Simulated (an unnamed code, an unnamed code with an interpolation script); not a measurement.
## G0W0 band structure of K2TeCl6 (Fm-3m)

Wanted: quasiparticle gap and band widths of K2TeCl6 (Fm-3m) over the whole zone.

Calculated with the unnamed code; LDA, Wannier functions and G0W0, plane waves, PAW.

The database entry behind the starting cell is an old determination (1935), so it need not match the best structure at ambient conditions.

## Step 1: The starting structure

The structure is cubic, space group Fm-3m (No. 225). Conventional cell: a = 10.140 Å, b = 10.140 Å, c = 10.140 Å, α = 90.00°, β = 90.00°, γ = 90.00°. Nearest to K lie 12 Cl at 3.59 Å and 4 Te at 4.39 Å. Nearest to Te lie 6 Cl at 2.53 Å and 8 K at 4.39 Å. Nearest to Cl lie 1 Te at 2.53 Å and 4 K at 3.59 Å. Farther neighbours and most contacts between anions are not listed.

The cell and positions come from the Crystallography Open Database and are kept as given unless a step says otherwise. Spin-orbit coupling is left out unless a step names it.

## Step 2: LDA bands

Levels along a band path, at the cheap level, show where the edges lie and whether the meshes to come will hold them.

This step: DFT, LDA, plane waves, PAW; PAW set soft_1.

input.yaml reads:

```yaml
crystal:
  lattice:
    - [0.0, 5.0699704141, 5.0699704141]
    - [5.0699704141, 0.0, 5.0699704141]
    - [5.0699704141, 5.0699704141, 0.0]
  atoms:
    - { symbol: K, position: [0.25, 0.25, 0.25] }
    - { symbol: K, position: [0.75, 0.75, 0.75] }
    - { symbol: Te, position: [0.0, 0.0, 0.0] }
    - { symbol: Cl, position: [0.25, 0.25, 0.75] }
    - { symbol: Cl, position: [0.75, 0.75, 0.25] }
    - { symbol: Cl, position: [0.25, 0.75, 0.25] }
    - { symbol: Cl, position: [0.25, 0.75, 0.75] }
    - { symbol: Cl, position: [0.75, 0.25, 0.75] }
    - { symbol: Cl, position: [0.75, 0.25, 0.25] }
kpoints:
  mp_grid: { grid: [2, 2, 2] }
  band_path:
    path:
      - [[0.0, 0.0, 0.0], [0.5, 0.0, 0.5], [0.625, 0.25, 0.625]]
      - [[0.375, 0.375, 0.75], [0.0, 0.0, 0.0], [0.5, 0.5, 0.5], [0.5, 0.25, 0.75], [0.5, 0.0, 0.5]]
    npoints: 10
hamiltonian:
  xc: lda
  pseudopotentials: { kind: paw, paw: { folder: soft_1 }, xc_functional: pbe }
scf:
  occupations: { method: fermi_dirac, width: 0.02 }
  n_extra_bands: 138
output:
  eigenvalues: true
  forces: true
  stress: true
  fatbands: true
  write_density: true
  write_potential: true
  elf: true
  volumetric_format: npy
```

Started as:

```console
> dft run input.yaml --threads 2 --pin off --max-ram 92160MiB --backend cuda --events-out ev --progress --plain --runs-dir out --devices 1 --max-vram 13GiB
```

Numbers of over 12 decimals in the logs are rounded to 6 here.

The log of the run:

```text
scf.n_extra_bands = 138 over 38 filled bands (N_el = 76.0): the run solves 176 bands
GPUs: using 1 of 1 available (devices: 1).
Engine: dft, x86_64-unknown-linux-gnu
Pseudopotentials: kind: paw
Pseudopotential: K, paw, valence charge 9, recommended cutoff 420 eV (normal), soft_1/K.paw
Pseudopotential: Te, paw, valence charge 16, recommended cutoff 420 eV (normal), soft_1/Te.paw
Pseudopotential: Cl, paw, valence charge 7, recommended cutoff 420 eV (normal), soft_1/Cl.paw
Functional definition: SPW92
  exchange = slater_x
  correlation = pw_c
device memory: the entry about to start is reckoned to put 4.6 GiB on a device that reports 45.8 GiB free (of which the cap on the GPU budget leaves the run 13.0 GiB)
GPU FFT provider: cuFFT
GPU libraries: cuBLAS 13.8.2, cuFFT 12.4.0, cuSOLVER 12.3.4
Crystal: 9 atoms, lattice volume = 260.643 Å³
Basis set: ecut = 420 eV, 5029 PW (Γ)
Bands: 176, of which v1, the nominal top of the filled ones, is band 38 counted from 1 (37 counted from 0)
Symmetry: 48 space group operations
Space group: Fm-3m (ITA 225), of the structure as read, at distance tolerance 6.4e-5 Å
k-points: 3 of 8
Non-local potential: K, projectors of the file, l = 0: 3, l = 1: 2, l = 2: 2
Non-local potential: Te, projectors of the file, l = 0: 2, l = 1: 2, l = 2: 2, l = 3: 1
Non-local potential: Cl, projectors of the file, l = 0: 2, l = 1: 2, l = 2: 1
PAW form: soft (Blöchl's): semilocal exchange-correlation on the pseudo side does not see the compensation charge
PAW frozen core: K, regenerated for the run's functional, and the local potential with it (the file was generated under x = pbe(κ = 0.804, μ = 0.219515), c = pbe(β = 0.066725))
PAW frozen core: Te, regenerated for the run's functional, and the local potential with it (the file was generated under x = pbe(κ = 0.804, μ = 0.219515), c = pbe(β = 0.066725))
PAW frozen core: Cl, regenerated for the run's functional, and the local potential with it (the file was generated under x = pbe(κ = 0.804, μ = 0.219515), c = pbe(β = 0.066725))
PAW one-centre angular grid: K, 110 points (default); XC on 64 Gauss nodes
PAW one-centre angular grid: Te, 590 points (default); XC on 64 Gauss nodes
PAW one-centre angular grid: Cl, 110 points (default); XC on 64 Gauss nodes
Initial density: superposition of atomic densities (chi_scale 0.1, normalization cell, long waves kept (reshape's long-wave potential 0.02 eV rms))
Initial wavefunctions: pseudopotential atomic-orbital guess
GPU buffer pool allocated for 110592 grid points (all kernels)
GPU transforms: local potential and band sums: pruned to the plane-wave sphere, on 45×48×48
Functional: x = slater, c = lda
SCF iter   1: F=—  HF=-16098.385297 eV  |F-HF|=—  |Δ(HF+E_count)|=         —  Δρ=3.81e-2  dr2=6.61e0  ethr=3.10e-3  ⟨swp⟩=6.0  Hψ=2820  notcnv=0  defer=236
preconditioner: auto → Resta (q_TF=auto, 2.222 Å⁻¹)  ε∞=1.5  [insulator: Δε(μ)=2.164 eV  Ē_g=26.506 eV  σ=0.020 eV  W_gap=1.00  n_scr=58 (ndim 8)  ℏωp=18.1 eV  f_vac=0.004  D(μ)=0.00/eV (n_scr^D=0)  ε∞_Penn≈1.5]
SCF iter   2: F=—  HF=-16095.679587 eV  |F-HF|=—  |Δ(HF+E_count)|=    2.71e0  Δρ=1.33e-2  dr2=1.11e0  ethr=3.10e-3  ⟨swp⟩=2.0  Hψ=722  notcnv=0  defer=387
SCF iter   3: F=—  HF=-16095.124271 eV  |F-HF|=—  |Δ(HF+E_count)|=   5.55e-1  Δρ=3.75e-3  dr2=6.04e-2  ethr=1.46e-3  ⟨swp⟩=2.7  Hψ=245  notcnv=0  defer=398
SCF iter   4: F=—  HF=-16095.095947 eV  |F-HF|=—  |Δ(HF+E_count)|=   2.83e-2  Δρ=1.14e-3  dr2=7.93e-3  ethr=7.94e-5  ⟨swp⟩=2.0  Hψ=622  notcnv=0  defer=400
SCF iter   5: F=—  HF=-16095.093534 eV  |F-HF|=—  |Δ(HF+E_count)|=   2.41e-3  Δρ=2.42e-4  dr2=1.42e-4  ethr=1.04e-5  ⟨swp⟩=2.0  Hψ=186  notcnv=0  defer=400
SCF iter   6: F=—  HF=-16095.093543 eV  |F-HF|=—  |Δ(HF+E_count)|=   8.91e-6  Δρ=4.13e-5  dr2=3.77e-6  ethr=1.87e-7  ⟨swp⟩=2.3  Hψ=228  notcnv=0  defer=400
SCF iter   7: F=—  HF=-16095.093780 eV  |F-HF|=—  |Δ(HF+E_count)|=   2.38e-4  Δρ=6.42e-6  dr2=9.40e-8  ethr=1.32e-10  ⟨swp⟩=24.3  Hψ=6510  notcnv=0
SCF iter   8: F=-16095.093780 eV  HF=-16095.093780 eV  |F-HF|=2.55e-9  |Δ(HF+E_count)|=   1.92e-8  Δρ=1.39e-6  dr2=4.56e-9  ethr=1.24e-10  ⟨swp⟩=7.0  Hψ=1280  notcnv=0
SCF 1 converged in 8 iterations: F = -16095.093780 eV  dr2 = 4.56e-9
[...]
device memory: the entry about to start is reckoned to put 3.9 GiB on a device that reports 44.3 GiB free (of which the cap on the GPU budget leaves the run 13.0 GiB)
NSCF: frozen V_eff on 62 k-points
SCF converged after 8 iterations
Free energy (F): -16095.093780 eV
Harris-Foulkes:  -16095.093780 eV  (|F-HF|=2.55e-9)
Internal energy: -16095.093780 eV  (E = F + TS)
E sigma→0 (E₀):  -16095.093780 eV
Fermi energy:    3.738935 eV
--- Per-component energies (eV) ---
  E_band       = -713.630726
  E_kinetic    = 1593.658307
  E_local      = -5016.404436  (includes V_loc(G=0)·N_el)
  E_nonlocal   = 293.978119
  E_hartree    = 2004.536052
  E_xc         = -1026.237308
  E_vxc        = -1126.614639  (∫ρ·V_xc dr)
  E_paw        = -9744.906387  (= ΣΔE_a)
  E_vpaw       = -467.319907  (= ΣTr[D̂ρ^β])
  E_aug_tail   = 0.000786  (compensation charges beyond the density's cutoff)
  E_ewald      = -4202.055508
  E_core_change = 2.336594  (= ΣΔE_core)
  E_smearing   = -0.000000  (= −TS)
  E_closure    = 0.000000  (closes the sum)
  Σ components = -16095.093780   (vs F -16095.093780, Δ=0.00e0)
--- Forces (eV/Å), atoms counted from 1 ---
  atom   1  K     -0.00000000    -0.00000000     0.00000000
  atom   2  K      0.00000000    -0.00000000    -0.00000000
  atom   3  Te    -0.00000000    -0.00000000     0.00000000
  atom   4  Cl    -0.00000000     0.00000000    -0.06244422
  atom   5  Cl    -0.00000000    -0.00000000     0.06244422
  atom   6  Cl     0.00000000    -0.06244422    -0.00000000
  atom   7  Cl     0.06244422     0.00000000     0.00000000
  atom   8  Cl    -0.00000000     0.06244422    -0.00000000
  atom   9  Cl    -0.06244422    -0.00000000     0.00000000
  max |Σ_I F_I| component: 1.39e-17 eV/Å
--- Stress (GPa, compression-positive) ---
       -1.523464       0.000000      -0.000000
        0.000000      -1.523464       0.000000
        0.000000       0.000000      -1.523464
  P = ⅓ Tr σ = -1.5235 GPa (-15.235 kbar)
--- Band table (eV) ---
  k-point 0: bands = [... 34 lower, 1.3377, 1.7260, 1.7260, 1.7260, 5.3766, 5.3766, 5.3766, 6.6353, ... 134 higher]
  k-point 1: bands = [... 34 lower, 1.3792, 1.3792, 1.4051, 2.2919, 4.9251, 6.1027, 6.1027, 8.1774, ... 134 higher]
  k-point 2: bands = [... 34 lower, 1.0551, 1.0551, 1.7081, 2.5585, 5.7669, 5.7669, 6.0276, 8.6212, ... 134 higher]
```

Elapsed: 12 s, on 1 × NVIDIA H100 80GB HBM3 (shared by 6 runs) with 2 threads of AMD EPYC 7R13 (Zen 3), shared host; peak memory 1.1 GiB.

Numbers from this step:

* pressure: -1.523 GPa
* filled bands: 38
* gap: 2.361 eV
* valence top at: W
* conduction bottom at: L
* least direct gap: 2.633 eV

The gap is indirect, with the least direct gap 0.27 eV higher.

Electronic bands along the path, in eV, zero at the top of the highest nominally filled band:

```
    point  band 35  band 36  band 37  band 38  band 39  band 40  band 41  band 42
        Γ    -1.23    -0.84    -0.84    -0.84     2.81     2.81     2.81     4.07
  halfway    -1.20    -1.20    -0.85    -0.49     3.02     3.02     3.14     4.79
        X    -1.51    -1.51    -0.86    -0.01     3.20     3.20     3.46     6.06
  halfway    -1.57    -1.49    -0.90    -0.01     3.15     3.27     3.45     6.11
        U    -1.43    -1.40    -0.99    -0.02     3.01     3.40     3.41     6.22
jump to K    -1.43    -1.40    -0.99    -0.02     3.01     3.40     3.41     6.22
  halfway    -1.12    -1.11    -0.98    -0.48     2.74     3.06     3.39     4.86
        Γ    -1.23    -0.84    -0.84    -0.84     2.81     2.81     2.81     4.07
  halfway    -1.01    -1.01    -0.95    -0.66     2.61     3.19     3.19     4.62
        L    -1.18    -1.18    -1.16    -0.27     2.36     3.54     3.54     5.61
  halfway    -1.41    -1.16    -1.16    -0.13     2.71     3.44     3.50     5.92
        W    -1.58    -1.16    -1.16     0.00     3.16     3.35     3.35     6.45
  halfway    -1.53    -1.47    -0.94     0.00     3.18     3.25     3.43     6.16
        X    -1.51    -1.51    -0.86    -0.01     3.20     3.20     3.46     6.06
```

Valence density in the ac plane of the conventional cell at fractional y = 0.000, with atoms of Te and Cl within 0.2 Å of it. It is the smooth field of the valence electrons, not physical close to the nuclei.

Values in e/Å³, 13 rows by 16 columns, each cell a mean:
```
 6  1  0  1  1  1  0  0  0  0  0  1  1  1  0  4
 1  0  0  0  0  0  0  0  0  0  0  0  0  0  0  0
 1  1  0  0  0  0  0  1  1  1  0  0  0  0  0  1
 1  1  0  0  0  0  0  1  1  1  0  0  0  0  0  1
 0  0  0  0  0  0  0  1  1  0  0  0  0  0  0  0
 0  0  0  1  1  0  0  2  3  1  0  1  1  0  0  0
 0  0  0  1  1  1  1  8 11  1  1  1  1  1  0  0
 0  0  0  1  1  0  0  1  1  0  0  1  1  0  0  0
 1  0  0  0  0  0  0  1  1  0  0  0  0  0  0  1
 1  1  0  0  0  0  1  1  1  1  0  0  0  0  1  1
 1  0  0  0  0  0  0  1  1  0  0  0  0  0  0  1
 1  0  0  0  0  0  0  0  0  0  0  0  0  0  0  1
 9  1  1  1  1  1  0  0  0  0  0  1  1  1  1  6
```
Columns run along a (10.1 Å), rows up along c (10.1 Å), edges of the conventional cell, whose origin can differ from the input's. Atoms in or near the plane, at fractional coordinates: Te at (0.00, 0.00), Te at (0.50, 0.50), Cl at (0.00, 0.25), Cl at (0.50, 0.75), Cl at (0.50, 0.25), Cl at (0.00, 0.75), Cl at (0.75, 0.00), Cl at (0.25, 0.50), Cl at (0.25, 0.00), Cl at (0.75, 0.50).

Electrostatic potential energy in the ac plane of the conventional cell at fractional y = 0.000, with atoms of Te and Cl within 0.2 Å of it. With pseudopotentials it is smooth inside the atoms' cores, unlike the true potential.

Ten even steps from '_' (-39 eV) to '@' (9 eV), each cell a mean:
```
%%--::####--____..**@@@@@@@@@@@@@@@@%%--____..**%%++..##
..::++%%%%##==--**%%@@@@@@@@@@@@@@@@@@##==--++%%%%##--..
**##%%@@@@@@@@@@@@@@@@@@@@@@@@@@@@@@@@@@@@@@@@@@@@%%%%**
##%%@@@@@@@@@@@@@@@@@@@@@@%%##%%@@@@@@@@@@@@@@@@@@@@%%##
..--##@@@@@@@@@@@@@@@@@@++....--##@@@@@@@@@@@@@@@@%%++..
____++@@@@@@@@@@@@@@@@%%::______++@@@@@@@@@@@@@@@@%%::__
__..**@@@@@@@@@@@@@@@@%%--____..**@@@@@@@@@@@@@@@@%%--__
--++%%@@@@@@@@@@@@@@@@@@##==--++%%@@@@@@@@@@@@@@@@@@##==
@@@@@@@@@@@@@@@@@@@@@@@@%%%%##%%%%@@@@@@@@@@@@@@@@@@@@@@
@@@@@@@@@@@@%%##%%@@@@%%**====++##%%@@@@%%##%%@@@@@@@@@@
@@@@@@@@%%++....--##%%**::::--..==##%%++....--##@@@@@@@@
@@@@@@@@##::______++##==::%%@@++::####::______++@@@@@@@@
@@@@@@@@%%--____..**%%++..##%%--::####--____..**@@@@@@@@
@@@@@@@@@@##==--++%%%%##--....::++%%%%##==--**%%@@@@@@@@
@@@@@@@@@@@@@@@@@@@@@@%%%%****##%%@@@@@@@@@@@@@@@@@@@@@@
##%%@@@@@@@@@@@@@@@@@@@@%%####%%@@@@@@@@@@@@@@@@@@@@@@%%
..--##@@@@@@@@@@@@@@@@%%++....--##@@@@@@@@@@@@@@@@@@++..
____++@@@@@@@@@@@@@@@@%%::______++@@@@@@@@@@@@@@@@%%::__
__..**@@@@@@@@@@@@@@@@%%--____..**@@@@@@@@@@@@@@@@%%--__
--++%%@@@@@@@@@@@@@@@@@@##==--++%%@@@@@@@@@@@@@@@@@@##==
##%%%%@@@@@@@@@@@@@@@@@@@@@@@@@@@@@@@@@@@@@@@@@@@@@@%%%%
==++##%%@@@@%%##%%@@@@@@@@@@@@@@@@@@@@@@%%##%%@@@@%%**==
--..==##%%++....--##@@@@@@@@@@@@@@@@%%++....--##%%**::::
@@++::####::______++@@@@@@@@@@@@@@@@##::______++##==::%%
```
Columns run along a (10.1 Å; values clipped at the 3rd and 97th percentile), rows up along c (10.1 Å), edges of the conventional cell, whose origin can differ from the input's. Atoms in or near the plane, at fractional coordinates: Te at (0.00, 0.00), Te at (0.50, 0.50), Cl at (0.00, 0.25), Cl at (0.50, 0.75), Cl at (0.50, 0.25), Cl at (0.00, 0.75), Cl at (0.75, 0.00), Cl at (0.25, 0.50), Cl at (0.25, 0.00), Cl at (0.75, 0.50).

## Step 3: Wannier functions (Cl:3p Te:5p) on 4×4×4

Localised functions give a small Hamiltonian that interpolates between mesh points at no cost.

This step: maximally localised Wannier functions, LDA, plane waves, PAW; PAW set soft_1.

input.yaml, the sections that differ from step 2:

```yaml
kpoints:
  mp_grid: { grid: [2, 2, 2] }
scf:
  occupations: { method: fixed }
  n_extra_bands: 138
output:
  wannier:
    kmesh: [4, 4, 4]
    projections: [{ species: Cl, l: p, shell: 3 }, { species: Te, l: p, shell: 5 }]
    minimise: true
    write_hr: true
    seedname: w
    conv_tol: 1.0e-06
    max_iter: 20000
    stability_check: false
    disentanglement:
      window: [-0.65, 10.52]
      frozen_window: [-0.65, 6.63]
      conv_tol: 1.0e-08
# crystal, hamiltonian: as in step 2
```

The log of the run:

```text
[...]
GPUs: using 1 of 1 available (devices: 1).
[...]
GPU FFT provider: cuFFT
GPU libraries: cuBLAS 13.8.2, cuFFT 12.4.0, cuSOLVER 12.3.4
Crystal: 9 atoms, lattice volume = 260.643 Å³
Basis set: ecut = 420 eV, 5029 PW (Γ)
Bands: 176, of which v1, the nominal top of the filled ones, is band 38 counted from 1 (37 counted from 0)
Symmetry: 48 space group operations
[...]
k-points: 3 of 8
[...]
GPU buffer pool allocated for 110592 grid points (all kernels)
[...]
SCF iter   1: F=—  HF=-16098.385696 eV  |F-HF|=—  |Δ(HF+E_count)|=         —  Δρ=3.81e-2  dr2=6.62e0  ethr=3.10e-3  ⟨swp⟩=4.7  Hψ=1873  notcnv=0  defer=398
[...]
SCF iter   8: F=-16095.093780 eV  HF=-16095.093780 eV  |F-HF|=1.58e-8  |Δ(HF+E_count)|=   1.50e-7  Δρ=2.85e-6  dr2=1.75e-8  ethr=1.32e-10  ⟨swp⟩=20.0  Hψ=6151  notcnv=0
SCF 1 converged in 8 iterations: F = -16095.093780 eV  dr2 = 1.75e-8
[...]
NSCF: frozen V_eff on 3 k-points
the band table was solved once the SCF had ended and its energy, with any forces and stress, was formed, with the checks that follow a solve (1832 applications of the Hamiltonian). They found nothing against the state; the energy, forces and stress were not computed again (output.eigenvalues in the input reference)
[...]
the Wannier pass solved 11 of the 64 points of its mesh, and has the states at the others by symmetry: states obtained by the crystal's operations at points that were solved too leave a residual of 4.24e-13 eV (read by the count's bands and the next), within 6.67e-6 eV
SCF converged after 8 iterations
Free energy (F): -16095.093780 eV
[...]
Internal energy: -16095.093780 eV  (E = F + TS)
E sigma→0 (E₀):  -16095.093780 eV
Fermi energy:    2.558558 eV
[...]
--- Band table (eV) ---
  k-point 0: bands = [... 34 lower, 1.3377, 1.7260, 1.7260, 1.7260, 5.3766, 5.3766, 5.3766, 6.6353, ... 134 higher]
  k-point 1: bands = [... 34 lower, 1.3792, 1.3792, 1.4051, 2.2919, 4.9251, 6.1027, 6.1027, 8.1774, ... 134 higher]
  k-point 2: bands = [... 34 lower, 1.0551, 1.0551, 1.7081, 2.5586, 5.7670, 5.7670, 6.0276, 8.6212, ... 134 higher]
Wannier search: line search 1 of at most 20000: gauge-dependent spread (as the search counts it) 14.3448217 Å², largest recent change 1.9e0 Å² against conv_tol 1.0e-6 Å², 0 stops escaped
```

The job ended after 10 s (1 × NVIDIA H100 80GB HBM3 (shared by 6 runs) with 2 threads; peak memory 1.2 GiB).

Numbers from this step:

```
gauge-invariant spread     : 77.33 Å²
diagonal spread            : 0.003672 Å²
off-diagonal spread        : 5.932 Å²
total spread               : 83.27 Å²
least projectability       : 0.002215
localisation steps         : 37
disentanglement steps      : 37
r.m.s. interpolation error : 0.001441 eV
r.m.s. error near the gap  : 0.001112 eV
```

Near the gap the model misses directly solved bands by 1.1 meV r.m.s. and by 9 meV at most in the window tested. This tests the starting bands, not the corrections carried with them.

Wannier functions, by row:

```
function  x (Å)  y (Å)  z (Å)  spread (Å²)  nearest atom  distance (Å)
       1   5.07   5.07  1.791        3.409           Cl4         0.744
       2   5.07   5.07  2.428        1.675           Cl4         0.107
       3   5.07   5.07  2.428        1.675           Cl4         0.107
       4   5.07   5.07  8.348        3.409           Cl5         0.744
       5   5.07   5.07  7.712        1.675           Cl5         0.107
       6   5.07   5.07  7.712        1.675           Cl5         0.107
       7   5.07  2.428   5.07        1.675           Cl6         0.107
       8   5.07  2.428   5.07        1.675           Cl6         0.107
       9   5.07  1.791   5.07        3.409           Cl6         0.744
      10  7.712   5.07   5.07        1.675           Cl7         0.107
      11  8.348   5.07   5.07        3.409           Cl7         0.744
      12  7.712   5.07   5.07        1.675           Cl7         0.107
      13   5.07  7.712   5.07        1.675           Cl8         0.107
      14   5.07  7.712   5.07        1.675           Cl8         0.107
      15   5.07  8.348   5.07        3.409           Cl8         0.744
      16  2.428   5.07   5.07        1.675           Cl9         0.107
      17  1.791   5.07   5.07        3.409           Cl9         0.744
      18  2.428   5.07   5.07        1.675           Cl9         0.107
      19      0      0      0        14.24           Te3             0
      20      0      0      0        14.24           Te3             0
      21      0      0      0        14.24           Te3             0
```

Frozen up to 4.06 eV; above it the model need not follow the bands. The electronic bands at the labelled points (eV, zero at the valence-band top):

```
    point  band 35  band 36  band 37  band 38  band 39  band 40  band 41  band 42
        Γ    -1.23    -0.84    -0.84    -0.84     2.81     2.81     2.81     7.32
  halfway    -1.20    -1.20    -0.85    -0.49     3.02     3.02     3.14     5.99
        X    -1.51    -1.51    -0.86    -0.01     3.20     3.20     3.46     6.06
  halfway    -1.57    -1.49    -0.90    -0.01     3.15     3.27     3.45     6.09
        U    -1.43    -1.40    -0.99    -0.02     3.01     3.40     3.41     6.24
jump to K    -1.43    -1.40    -0.99    -0.02     3.01     3.40     3.41     6.24
  halfway    -1.12    -1.11    -0.98    -0.48     2.74     3.06     3.39     6.28
        Γ    -1.23    -0.84    -0.84    -0.84     2.81     2.81     2.81     7.32
  halfway    -1.01    -1.01    -0.95    -0.66     2.61     3.19     3.19     6.30
        L    -1.18    -1.18    -1.16    -0.27     2.36     3.54     3.54     6.03
  halfway    -1.41    -1.16    -1.16    -0.13     2.71     3.44     3.50     6.17
        W    -1.58    -1.16    -1.16     0.00     3.16     3.35     3.35     6.53
  halfway    -1.53    -1.47    -0.94     0.00     3.18     3.25     3.43     6.13
        X    -1.51    -1.51    -0.86    -0.01     3.20     3.20     3.46     6.06
```

The same for Kohn-Sham, solved directly:

```
point  band 35  band 36  band 37  band 38  band 39  band 40  band 41  band 42
    Γ    -1.23    -0.84    -0.84    -0.84     2.81     2.81     2.81     4.07
    X    -1.51    -1.51    -0.86    -0.01     3.20     3.20     3.46     6.06
    U    -1.43    -1.40    -0.99    -0.02     3.01     3.40     3.41     6.22
    K    -1.43    -1.40    -0.99    -0.02     3.01     3.40     3.41     6.22
    Γ    -1.23    -0.84    -0.84    -0.84     2.81     2.81     2.81     4.07
    L    -1.18    -1.18    -1.16    -0.27     2.36     3.54     3.54     5.61
    W    -1.58    -1.16    -1.16     0.00     3.16     3.35     3.35     6.45
    X    -1.51    -1.51    -0.86    -0.01     3.20     3.20     3.46     6.06
```

[end of part 1 of 3]

[Paths, hosts, dates, memory and timing lines, banners, echoed tables and standing remarks are left out of the program output.]

[Logs are printed without paths, hosts, clocks, repeated set-up lines and the standing remarks that a program may print on its own settings, such as how far it seeks lower states.]

[Runs of the session that timed out or met a known fault of the program may be left out.]

[Hosts, paths, dates, database ids (printed as entryN), source tags and the programs' standing remarks are cut or masked in the printed files.]
